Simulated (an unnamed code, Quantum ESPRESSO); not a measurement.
# Thickness dependence of 1T-CdI2, part 4 of 7

Wanted: polarisability and band edges of 1T-CdI2, layer by layer.

Quantum ESPRESSO 7.5; plane-wave DFT, PBE, GBRV ultrasoft pseudopotentials; geometry by the unnamed code with PAW datasets.

So far. Step 6 (Potential by pp.x, 1 layer): The slope in the vacuum is 0.100 eV/Å for an applied 0.10 V/Å, as it should be. Step 7 (Band structure, 1 layer: no field): Along this path the valence top lies near Γ and the conduction bottom at M.

**9. Geometry from the unnamed code, 2 layers**

Level of this step: plane-wave DFT, PBE-D3(BJ), unnamed-code PAW (unnamed code).

System of this step: 1T-CdI2, 2 layers, AA stacking. The cell holds 6 atoms: 4 I and 2 Cd. Its edges and angles: a = 4.330 Å, b = 4.330 Å, c = 25.146 Å, α = 90.0°, β = 90.0°, γ = 120.0°. It derives from CdI2. Vacuum lies along c.

File input.yaml:

```yaml
crystal:
  lattice:
    - [4.33, 0.0, 0.0]
    - [-2.165, 3.7498899984, 0.0]
    - [0.0, 0.0, 25.1458653166]
  atoms:
    - { symbol: I, position: [0.6666666667, 0.3333333333, 0.3380277391] }
    - { symbol: Cd, position: [0.0, 0.0, 0.3862052949] }
    - { symbol: I, position: [0.3333333333, 0.6666666667, 0.4343828507] }
    - { symbol: I, position: [0.6666666667, 0.3333333333, 0.5656171493] }
    - { symbol: Cd, position: [0.0, 0.0, 0.6137947051] }
    - { symbol: I, position: [0.3333333333, 0.6666666667, 0.6619722609] }
kpoints:
  mp_grid: { grid: [6, 6, 1] }
hamiltonian:
  xc: pbe
  dispersion: d3bj
scf:
  occupations: { method: fermi_dirac, width: 0.05 }
  convergence: { dr2_threshold: 1.0e-08 }
efield:
  axis: 3
  dipole_correction: true
  ramp_position: 0.97
  ramp_width: 0.04
relax:
  f_tol: 0.01
  cell: { fix: [c, alpha, beta] }
output:
  write_potential: true
  write_density: true
  volumetric_format: npy
```

Launch:

```sh
> dft run input.yaml --threads 4 --pin off --max-ram 8192MiB --backend cpu --events-out ev --progress --plain --runs-dir out
```

Numbers of over 12 decimals in the logs are rounded to 6 here.

The log of the run:

```text
[...]
Crystal: 6 atoms, lattice volume = 408.294 Å³
Basis set: ecut = 420 eV, 8047 PW (Γ), exchange–correlation on 60×60×360 points (8 copies of the dense FFT grid, shifted against one another)
Bands: 65, of which v1, the nominal top of the filled ones, is band 54 counted from 1 (53 counted from 0)
Symmetry: 6 space group operations
k-points: 7 of 36 (time reversal used)
[...]
SCF iter   1: F=—  HF=-46562.919419 eV  |F-HF|=—  |Δ(HF+E_count)|=         —  Δρ=9.38e-4  dr2=3.04e-3  ethr=1.77e-3  p=0.000 e·Å  D=5.23e-5 V/Å  ΔV_dip=-0.00 eV  dr2_dipole=5.29e-8  V_vac-E_F(+/−)=4.76/4.76 eV  ⟨swp⟩=14.0  Hψ=2488  notcnv=0  defer=7
[...]
SCF iter   8: F=-46562.924192 eV  HF=-46562.924192 eV  |F-HF|=1.23e-8  |Δ(HF+E_count)|=   1.64e-8  Δρ=6.88e-7  dr2=3.70e-9  ethr=9.26e-12  p=0.000 e·Å  D=8.28e-6 V/Å  ΔV_dip=-0.00 eV  dr2_dipole=6.65e-10  V_vac-E_F(+/−)=4.68/4.68 eV  ⟨swp⟩=9.7  Hψ=2669  notcnv=0
SCF 1 converged in 8 iterations: F = -46562.924192 eV  dr2 = 3.70e-9
[...]
relax step   1: F+E_penalty+E_count = -46562.92419205 eV  Δ(F+E_penalty+E_count) = +0.000e0 eV  max|allowed force component| = 3.191e0 eV/Å  Δτ_max = 0.0000 Å  P = +6.138 GPa  Ω = 408.294 Å³  fix = [c, alpha, beta]  reactions: c +6.017 GPa  (8 SCF iters, accepted)
Crystal: 6 atoms, lattice volume = 420.880 Å³
Basis set: ecut = 420 eV, 8323 PW (Γ), exchange–correlation on 60×60×360 points (8 copies of the dense FFT grid, shifted against one another)
[...]
SCF iter   8: F=-46564.932175 eV  HF=-46564.932175 eV  |F-HF|=2.55e-9  |Δ(HF+E_count)|=   1.27e-7  Δρ=1.34e-6  dr2=8.98e-9  ethr=9.26e-12  p=-0.000 e·Å  D=-1.81e-6 V/Å  ΔV_dip=0.00 eV  dr2_dipole=5.95e-11  V_vac-E_F(+/−)=4.89/4.89 eV  ⟨swp⟩=7.4  Hψ=2853  notcnv=0
SCF 2 converged in 8 iterations: F = -46564.932175 eV  dr2 = 8.98e-9
[...]
relax step   2: F+E_penalty+E_count = -46564.93217484 eV  Δ(F+E_penalty+E_count) = -2.008e0 eV  max|allowed force component| = 1.433e0 eV/Å  Δτ_max = 0.1950 Å  P = +2.273 GPa  Ω = 420.880 Å³  energy of the carried Pulay correction = -1.237e-3 eV  fix = [c, alpha, beta]  reactions: c +3.285 GPa  (8 SCF iters, accepted)
Crystal: 6 atoms, lattice volume = 420.119 Å³
Basis set: ecut = 420 eV, 8299 PW (Γ), exchange–correlation on 60×60×360 points (8 copies of the dense FFT grid, shifted against one another)
[...]
SCF iter   8: F=-46565.437993 eV  HF=-46565.437993 eV  |F-HF|=1.06e-9  |Δ(HF+E_count)|=   3.52e-9  Δρ=1.18e-6  dr2=8.18e-9  ethr=9.26e-12  p=0.000 e·Å  D=1.38e-7 V/Å  ΔV_dip=-0.00 eV  dr2_dipole=1.55e-10  V_vac-E_F(+/−)=4.97/4.97 eV  ⟨swp⟩=7.1  Hψ=2879  notcnv=0
SCF 3 converged in 8 iterations: F = -46565.437993 eV  dr2 = 8.18e-9
relax step   3: F+E_penalty+E_count = -46565.43799274 eV  Δ(F+E_penalty+E_count) = -5.058e-1 eV  max|allowed force component| = 6.142e-1 eV/Å  Δτ_max = 0.1943 Å  P = +0.864 GPa  Ω = 420.119 Å³  energy of the carried Pulay correction = -1.163e-3 eV  fix = [c, alpha, beta]  reactions: c +1.869 GPa  (8 SCF iters, accepted)
[...]
relax step   4: F+E_penalty+E_count = -46565.60270069 eV  Δ(F+E_penalty+E_count) = -1.647e-1 eV  max|allowed force component| = 2.314e-1 eV/Å  Δτ_max = 0.1947 Å  P = +0.233 GPa  Ω = 415.677 Å³  energy of the carried Pulay correction = -7.309e-4 eV  fix = [c, alpha, beta]  reactions: c +1.012 GPa  (8 SCF iters, accepted)
[...]
relax step   5: F+E_penalty+E_count = -46565.69592413 eV  Δ(F+E_penalty+E_count) = -9.322e-2 eV  max|allowed force component| = 8.695e-2 eV/Å  Δτ_max = 0.1945 Å  P = -0.029 GPa  Ω = 407.483 Å³  energy of the carried Pulay correction = +8.121e-5 eV  fix = [c, alpha, beta]  reactions: c +0.459 GPa  (8 SCF iters, accepted)
[...]
relax step   6: F+E_penalty+E_count = -46565.74630358 eV  Δ(F+E_penalty+E_count) = -5.038e-2 eV  max|allowed force component| = 5.915e-2 eV/Å  Δτ_max = 0.1943 Å  P = -0.074 GPa  Ω = 397.699 Å³  energy of the carried Pulay correction = +1.076e-3 eV  fix = [c, alpha, beta]  reactions: c +0.092 GPa  (8 SCF iters, accepted)
[...]
relax step   7: F+E_penalty+E_count = -46565.75462446 eV  Δ(F+E_penalty+E_count) = -8.321e-3 eV  max|allowed force component| = 2.917e-2 eV/Å  Δτ_max = 0.0852 Å  P = +0.035 GPa  Ω = 393.220 Å³  energy of the carried Pulay correction = +1.540e-3 eV  fix = [c, alpha, beta]  reactions: c +0.087 GPa  (8 SCF iters, accepted)
[...]
relax step   8: F+E_penalty+E_count = -46565.75525073 eV  Δ(F+E_penalty+E_count) = -6.263e-4 eV  max|allowed force component| = 1.705e-3 eV/Å  Δτ_max = 0.0224 Å  P = -0.000 GPa  Ω = 392.357 Å³  energy of the carried Pulay correction = +1.631e-3 eV  fix = [c, alpha, beta]  reactions: c +0.005 GPa  (7 SCF iters, accepted)
[...]
SCF iter   4: F=-46565.753726 eV  HF=-46565.753726 eV  |F-HF|=8.44e-9  |Δ(HF+E_count)|=   7.53e-8  Δρ=7.48e-7  dr2=9.57e-9  ethr=9.26e-12  p=0.000 e·Å  D=2.48e-6 V/Å  ΔV_dip=-0.00 eV  dr2_dipole=9.52e-12  V_vac-E_F(+/−)=5.05/5.05 eV  ⟨swp⟩=11.6  Hψ=3107  notcnv=0
SCF 9 converged in 4 iterations: F = -46565.753726 eV  dr2 = 9.57e-9
relax step   9: F+E_penalty+E_count = -46565.75372606 eV  Δ(F+E_penalty+E_count) = +1.525e-3 eV  max|allowed force component| = 1.666e-3 eV/Å  Δτ_max = 0.0000 Å  P = -0.001 GPa  Ω = 392.357 Å³  fix = [c, alpha, beta]  reactions: c +0.004 GPa  stress off target by 3.87e-3 GPa on what of the cell is left free  SCF on the basis re-selected at this cell (its energy is not comparable with the rows above)  (4 SCF iters)
basis re-selected at this cell: Δ(F+E_penalty+E_count) = +1.525e-3 eV, ΔP = -0.001 GPa vs the last step (what re-selecting the basis moved, of the pressure what is left beyond the Pulay correction that the steps carried, after the strain that the cell walked since its last selection, with what the two solves' SCF thresholds leave and, on support functions, any second-order correction that the steps lacked; it is no m [...]
SCF converged after 4 iterations
Free energy (F): -46565.753726 eV
[...]
Internal energy: -46565.753726 eV  (E = F + TS)
E sigma→0 (E₀):  -46565.753726 eV
Fermi energy:    1.755465 eV
Dipole field:    D = 0.000005 V/Å  (p = 0.000012 e·Å, saw-weighted, corrected)
Work function:   Φ+ = 5.0529 eV   Φ− = 5.0530 eV
[...]
--- Forces (eV/Å), atoms counted from 1 ---
  atom   1  I     -0.00000000     0.00000000    -0.00136636
  atom   2  Cd     0.00000000    -0.00000000    -0.00092211
  atom   3  I      0.00000000    -0.00000000    -0.00166562
  atom   4  I     -0.00000000     0.00000000     0.00166114
  atom   5  Cd     0.00000000     0.00000000     0.00093088
  atom   6  I      0.00000000    -0.00000000     0.00136187
  max |Σ_I F_I| component: 2.00e-7 eV/Å
--- Stress (GPa, compression-positive) ---
       -0.003873      -0.000000       0.000000
       -0.000000      -0.003873      -0.000000
        0.000000      -0.000000       0.003717
  P = ⅓ Tr σ = -0.0013 GPa (-0.013 kbar)
--- Band table (eV; the first three rows and the last of 7) ---
  k-point 0: bands = [... 50 lower, 0.4707, 0.4707, 0.5416, 0.5416, 3.2145, 3.8023, 5.0660, 5.0773, ... 7 higher]
  k-point 1: bands = [... 50 lower, -0.0582, 0.2404, 0.4265, 0.5370, 3.8127, 3.9890, 5.6730, 5.8066, ... 7 higher]
  k-point 2: bands = [... 50 lower, -0.1537, 0.1866, 0.2744, 0.4312, 3.2499, 3.5418, 5.6439, 5.7806, ... 7 higher]
  k-point 6: bands = [... 50 lower, -0.3304, -0.3304, 0.1082, 0.1082, 3.3730, 3.7861, 6.3089, 6.3089, ... 7 higher]
--- Relaxed structure (8 steps of the walk, 8 accepted, 1 SCFs on fresh bases) ---
[...]
cell:  # Å, volume = 392.3565 Å³
    - [4.244650, 6.3172049215375e-18, 0]
    - [-2.122325, 3.675974, 0]
    - [0, 0, 25.1458653166]
  atoms:
    - { symbol: I, position: [0.666667, 0.333333, 0.295228] }
    - { symbol: Cd, position: [-4.716255377598752e-18, 0, 0.364261] }
    - { symbol: I, position: [0.333333, 0.666667, 0.433054] }
    - { symbol: I, position: [0.666667, 0.333333, 0.566946] }
    - { symbol: Cd, position: [4.7162487036772095e-18, 0, 0.635739] }
    - { symbol: I, position: [0.333333, 0.666667, 0.704772] }
```

Elapsed: 23 s, on 4 threads of Intel Xeon 6975P-C (Granite Rapids), shared host; peak memory 0.97 GiB.

Relaxation path:

```tsv
step	energy less that of the first step (eV)	largest force component (eV/Å)	pressure (GPa)	volume (Å³)
1	0.0000	3.1910	6.14	408.29
2	-2.0080	1.4327	2.27	420.88
3	-2.5138	0.6142	0.86	420.12
4	-2.6785	0.2314	0.23	415.68
5	-2.7717	0.0869	-0.03	407.48
6	-2.8221	0.0592	-0.07	397.70
7	-2.8304	0.0292	0.04	393.22
8	-2.8311	0.0017	0.00	392.36
9*	-2.8295	0.0017	0.00	392.36
```

Relaxation steps marked * repeat the geometry before them on a plane-wave basis chosen anew for their cell, so energy and pressure can jump there.

Forces are held to the 6 operations that the run works with; a distortion that breaks them can't arise in this run.

```tsv
cell as run	before	after	change
a (Å)	4.330	4.245	-2.0 %
b (Å)	4.330	4.245	-2.0 %
```

The atoms that moved most (Å, along periodic axes as changes of fractional coordinates times the final cell, across vacuum about the mean position):

```tsv
atom	dx	dy	dz	length
I6	0.000	0.000	1.076	1.076
I1	0.000	0.000	-1.076	1.076
Cd2	0.000	0.000	-0.552	0.552
Cd5	0.000	0.000	0.552	0.552
I4	0.000	0.000	0.033	0.033
I3	0.000	0.000	-0.033	0.033
```

The relaxed structure:

```xyz
6
Lattice="4.2446 0.0000 0.0000 -2.1223 3.6760 0.0000 0.0000 0.0000 25.1459" Properties=species:S:1:pos:R:3
I     2.1223    1.2253    7.4238
Cd    0.0000    0.0000    9.1596
I     0.0000    2.4506   10.8895
I     2.1223    1.2253   14.2563
Cd    0.0000    0.0000   15.9862
I     0.0000    2.4506   17.7221
```

Numbers from this step:

- free energy: -46565.7537 eV
- Fermi energy: 1.755 eV
- gap by band count: 2.372 eV
- dipole along the normal: 1.18e-5 e·Å
- vacuum level at the upper face over a Fermi level inside the gap: 5.053 eV
- vacuum level at the lower face over a Fermi level inside the gap: 5.053 eV

**10. Ground state, 2 layers: no field**

Level of this step: plane-wave DFT, PBE, GBRV ultrasoft pseudopotentials (Quantum ESPRESSO 7.5).

File n2.f0.in:

```
&control
  prefix = 'n2.f0'
  outdir = './out'
  pseudo_dir = './pseudo'
  calculation = 'scf'
  tprnfor = .true.
  tefield = .true.
  dipfield = .true.
/
&system
  ibrav = 0
  nat = 6
  ntyp = 2
  ecutwfc = 40
  ecutrho = 200
  occupations = 'smearing'
  smearing = 'fd'
  degauss = 0.004
  edir = 3
  emaxpos = 0.97
  eopreg = 0.04
  eamp = 0.0
  nbnd = 30
/
&electrons
  conv_thr = 1e-09
  mixing_beta = 0.4
  electron_maxstep = 120
  mixing_mode = 'plain'
/
ATOMIC_SPECIES
  I   126.9045  i_pbe_v1.uspp.F.UPF
  Cd  112.4140  cd_pbe_v1.uspp.F.UPF
CELL_PARAMETERS angstrom
  4.24464951481575 0.00000000000000 -0.00000000000000
  -2.12232475740787 3.67597430999173 0.00000000000000
  -0.00000000000000 0.00000000000000 25.14586531660000
ATOMIC_POSITIONS crystal
  I   0.666666666667 0.333333333333 0.295227564926
  Cd  -0.000000000000 -0.000000000000 0.364260594826
  I   0.333333333333 0.666666666667 0.433053951736
  I   0.666666666667 0.333333333333 0.566946063154
  Cd  0.000000000000 -0.000000000000 0.635739374120
  I   0.333333333333 0.666666666667 0.704772451239
K_POINTS automatic
  6 6 1 0 0 0
```

Launch:

```sh
> OMP_NUM_THREADS=1 mpirun -n 4 pw.x -nk 2 -in n2.f0.in > n2.f0.out
```

The log of the run:

```text
[banner, memory and clock lines left out]
Program PWSCF v.7.5 starts
[...]
number of electrons       =        52.00
     number of Kohn-Sham states=           30
     kinetic-energy cutoff     =      40.0000  Ry
     charge density cutoff     =     200.0000  Ry
[...]
number of k points=    20  Fermi-Dirac smearing, width (Ry)=  0.0040
[...]
Dense  grid:   126333 G-vectors     FFT dimensions: (  40,  40, 216)
[...]
negative rho (up, down):  4.946E-02 0.000E+00
[...]
Starting wfcs are   34 randomized atomic wfcs
[...]
negative rho (up, down):  4.899E-02 0.000E+00
[...]
estimated scf accuracy    <       0.05406344 Ry
[...]
negative rho (up, down):  4.917E-02 0.000E+00
[...]
estimated scf accuracy    <       0.00744335 Ry
[...]
negative rho (up, down):  4.948E-02 0.000E+00
[...]
estimated scf accuracy    <       0.00178594 Ry
[...]
negative rho (up, down):  4.948E-02 0.000E+00
[...]
estimated scf accuracy    <       0.00012203 Ry
[...]
negative rho (up, down):  4.949E-02 0.000E+00
[...]
estimated scf accuracy    <       0.00002897 Ry
[...]
negative rho (up, down):  4.952E-02 0.000E+00
[...]
estimated scf accuracy    <       0.00000625 Ry
[...]
negative rho (up, down):  4.953E-02 0.000E+00
[...]
estimated scf accuracy    <       0.00000117 Ry
[...]
negative rho (up, down):  4.954E-02 0.000E+00
[...]
estimated scf accuracy    <       0.00000036 Ry
[...]
negative rho (up, down):  4.954E-02 0.000E+00
[...]
estimated scf accuracy    <       0.00000019 Ry
[...]
negative rho (up, down):  4.954E-02 0.000E+00
[...]
Total length         45.6180 bohr
[...]
estimated scf accuracy    <       0.00000002 Ry
[...]
negative rho (up, down):  4.954E-02 0.000E+00
[...]
Computed dipole along edir(3) :
        Dipole               -0.0000 Ry au,         -0.0001 Debye
        Dipole field         -0.0000 Ry au,
        Potential amp.        0.0000 Ry
        Total length         45.6180 bohr
[...]
the Fermi energy is     0.5791 ev
!    total energy              =    -492.30480530 Ry
     estimated scf accuracy    <          9.2E-10 Ry
     smearing contrib. (-TS)   =      -0.00000000 Ry
     internal energy E=F+TS    =    -492.30480530 Ry
[...]
one-electron contribution =   -1281.40851288 Ry
     hartree contribution      =     664.96273197 Ry
     xc contribution           =    -272.44033640 Ry
     ewald contribution        =     396.58131201 Ry
     electric field correction =       0.00000000 Ry
     convergence has been achieved in  11 iterations
     negative rho (up, down):  4.954E-02 0.000E+00
[...]
Total force =     0.006869     Total SCF correction =     0.000034
[...]
```

Read from the output:

| Item | Value |
| --- | --- |
| free energy | -6698.1481 eV |
| Fermi energy | 0.5791 eV |
| dipole along the normal | -2.08e-5 e·Å |
| valence top, on the run's zero | -0.6245 eV |
| conduction bottom, on the run's zero | 1.729 eV |
| gap by band count | 2.354 eV |

**11. Potential by pp.x, 2 layers**

File n2.f0.pot.in:

```
&inputpp
  prefix = 'n2.f0'
  outdir = './out'
  filplot = 'n2.f0.pot.dat'
  plot_num = 11
/
```

Launch:

```sh
> OMP_NUM_THREADS=1 mpirun -n 4 pp.x -in n2.f0.pot.in > n2.f0.pot.out
```

This step gave:

* slope of the potential above: 8.98e-5 eV/Å
* upper vacuum line continued to the top atoms, over the valence top: 6.262 eV
* slope of the potential below: -6.18e-5 eV/Å
* lower vacuum line continued to the bottom atoms, over the valence top: 6.262 eV
* vacuum level at the upper face over the valence top of the mesh: 6.263 eV
* vacuum level at the lower face over the valence top of the mesh: 6.263 eV

**12. Ground state, 2 layers: field 0.1 V/Å**

n2.f1.in, as its differences from the input of step 10:

```diff
@@ -1,3 +1,3 @@
 &control
-  prefix = 'n2.f0'
+  prefix = 'n2.f1'
   outdir = './out'
@@ -21,3 +21,3 @@
   eopreg = 0.04
-  eamp = 0.0
+  eamp = 0.00194469
   nbnd = 30
@@ -29,2 +29,3 @@
   mixing_mode = 'plain'
+  startingpot = 'file'
 /
```

Launch:

```sh
> cp -r out/n2.f0.save out/n2.f1.save
> OMP_NUM_THREADS=1 mpirun -n 4 pw.x -nk 2 -in n2.f1.in > n2.f1.out
```

The log of the run:

```text
[banner, memory and clock lines left out]
Program PWSCF v.7.5 starts
[...]
number of electrons       =        52.00
     number of Kohn-Sham states=           30
     kinetic-energy cutoff     =      40.0000  Ry
     charge density cutoff     =     200.0000  Ry
[...]
number of k points=    20  Fermi-Dirac smearing, width (Ry)=  0.0040
[...]
Dense  grid:   126333 G-vectors     FFT dimensions: (  40,  40, 216)
[...]
The initial density is read from file :
[...]
negative rho (up, down):  4.954E-02 0.000E+00
[...]
Starting wfcs are   34 randomized atomic wfcs
[...]
negative rho (up, down):  4.952E-02 0.000E+00
[...]
estimated scf accuracy    <       0.01097046 Ry
[...]
negative rho (up, down):  4.951E-02 0.000E+00
[...]
estimated scf accuracy    <       0.02582728 Ry
[...]
negative rho (up, down):  4.950E-02 0.000E+00
[...]
estimated scf accuracy    <       0.00001014 Ry
[...]
negative rho (up, down):  4.951E-02 0.000E+00
[...]
estimated scf accuracy    <       0.00000400 Ry
[...]
negative rho (up, down):  4.952E-02 0.000E+00
[...]
estimated scf accuracy    <       0.00000039 Ry
[...]
negative rho (up, down):  4.953E-02 0.000E+00
[...]
estimated scf accuracy    <       0.00000016 Ry
[...]
negative rho (up, down):  4.954E-02 0.000E+00
[...]
estimated scf accuracy    <       0.00000002 Ry
[...]
negative rho (up, down):  4.954E-02 0.000E+00
[...]
estimated scf accuracy    <          4.3E-09 Ry
[...]
negative rho (up, down):  4.954E-02 0.000E+00
[...]
Computed dipole along edir(3) :
        Dipole                0.1777 Ry au,          0.4518 Debye
        Dipole field          0.0008 Ry au,
        E field amplitude [Ha a.u.]:  1.9447E-03
        Potential amp.        0.1005 Ry
        Total length         45.6180 bohr
[...]
the Fermi energy is     0.6029 ev
!    total energy              =    -492.30515100 Ry
     estimated scf accuracy    <          2.5E-10 Ry
     smearing contrib. (-TS)   =      -0.00000000 Ry
     internal energy E=F+TS    =    -492.30515100 Ry
[...]
one-electron contribution =   -1281.40699186 Ry
     hartree contribution      =     664.96135959 Ry
     xc contribution           =    -272.44028938 Ry
     ewald contribution        =     396.58131201 Ry
     electric field correction =      -0.00054136 Ry
     convergence has been achieved in   9 iterations
     negative rho (up, down):  4.954E-02 0.000E+00
[...]
Total force =     0.007331     Total SCF correction =     0.000025
[...]
```

This step gave:

| Quantity | Value |
| --- | --- |
| free energy | -6698.1528 eV |
| Fermi energy | 0.6029 eV |
| dipole along the normal | 0.09406 e·Å |
| valence top, on the run's zero | -0.5660 eV |
| conduction bottom, on the run's zero | 1.718 eV |
| gap by band count | 2.284 eV |

**13. Potential by pp.x, 2 layers**

File n2.f1.pot.in:

```
&inputpp
  prefix = 'n2.f1'
  outdir = './out'
  filplot = 'n2.f1.pot.dat'
  plot_num = 11
/
```

Launch:

```sh
> OMP_NUM_THREADS=1 mpirun -n 4 pp.x -in n2.f1.pot.in > n2.f1.pot.out
```

This step gave:

| Property | Result |
| --- | --- |
| slope of the potential above | 0.1001 eV/Å |
| upper vacuum line continued to the top atoms, over the valence top | 6.188 eV |
| slope of the potential below | 0.09993 eV/Å |
| lower vacuum line continued to the bottom atoms, over the valence top | 6.249 eV |

The slope in the vacuum is 0.100 eV/Å for an applied 0.10 V/Å, as it should be.

[end of part 4 of 7]

[Logs are printed without paths, hosts, clocks, repeated set-up lines and the standing remarks that a program may print on its own settings, such as how far it seeks lower states.]

[Hosts, paths, dates, database ids (printed as entryN), source tags and the programs' standing remarks are cut or masked in the printed files.]

[Maps of the electrostatic potential energy from the unnamed code leave out the sawtooth potential of an applied field or a dipole correction, so their vacuum need not be flat; planar profiles and work functions include it.]
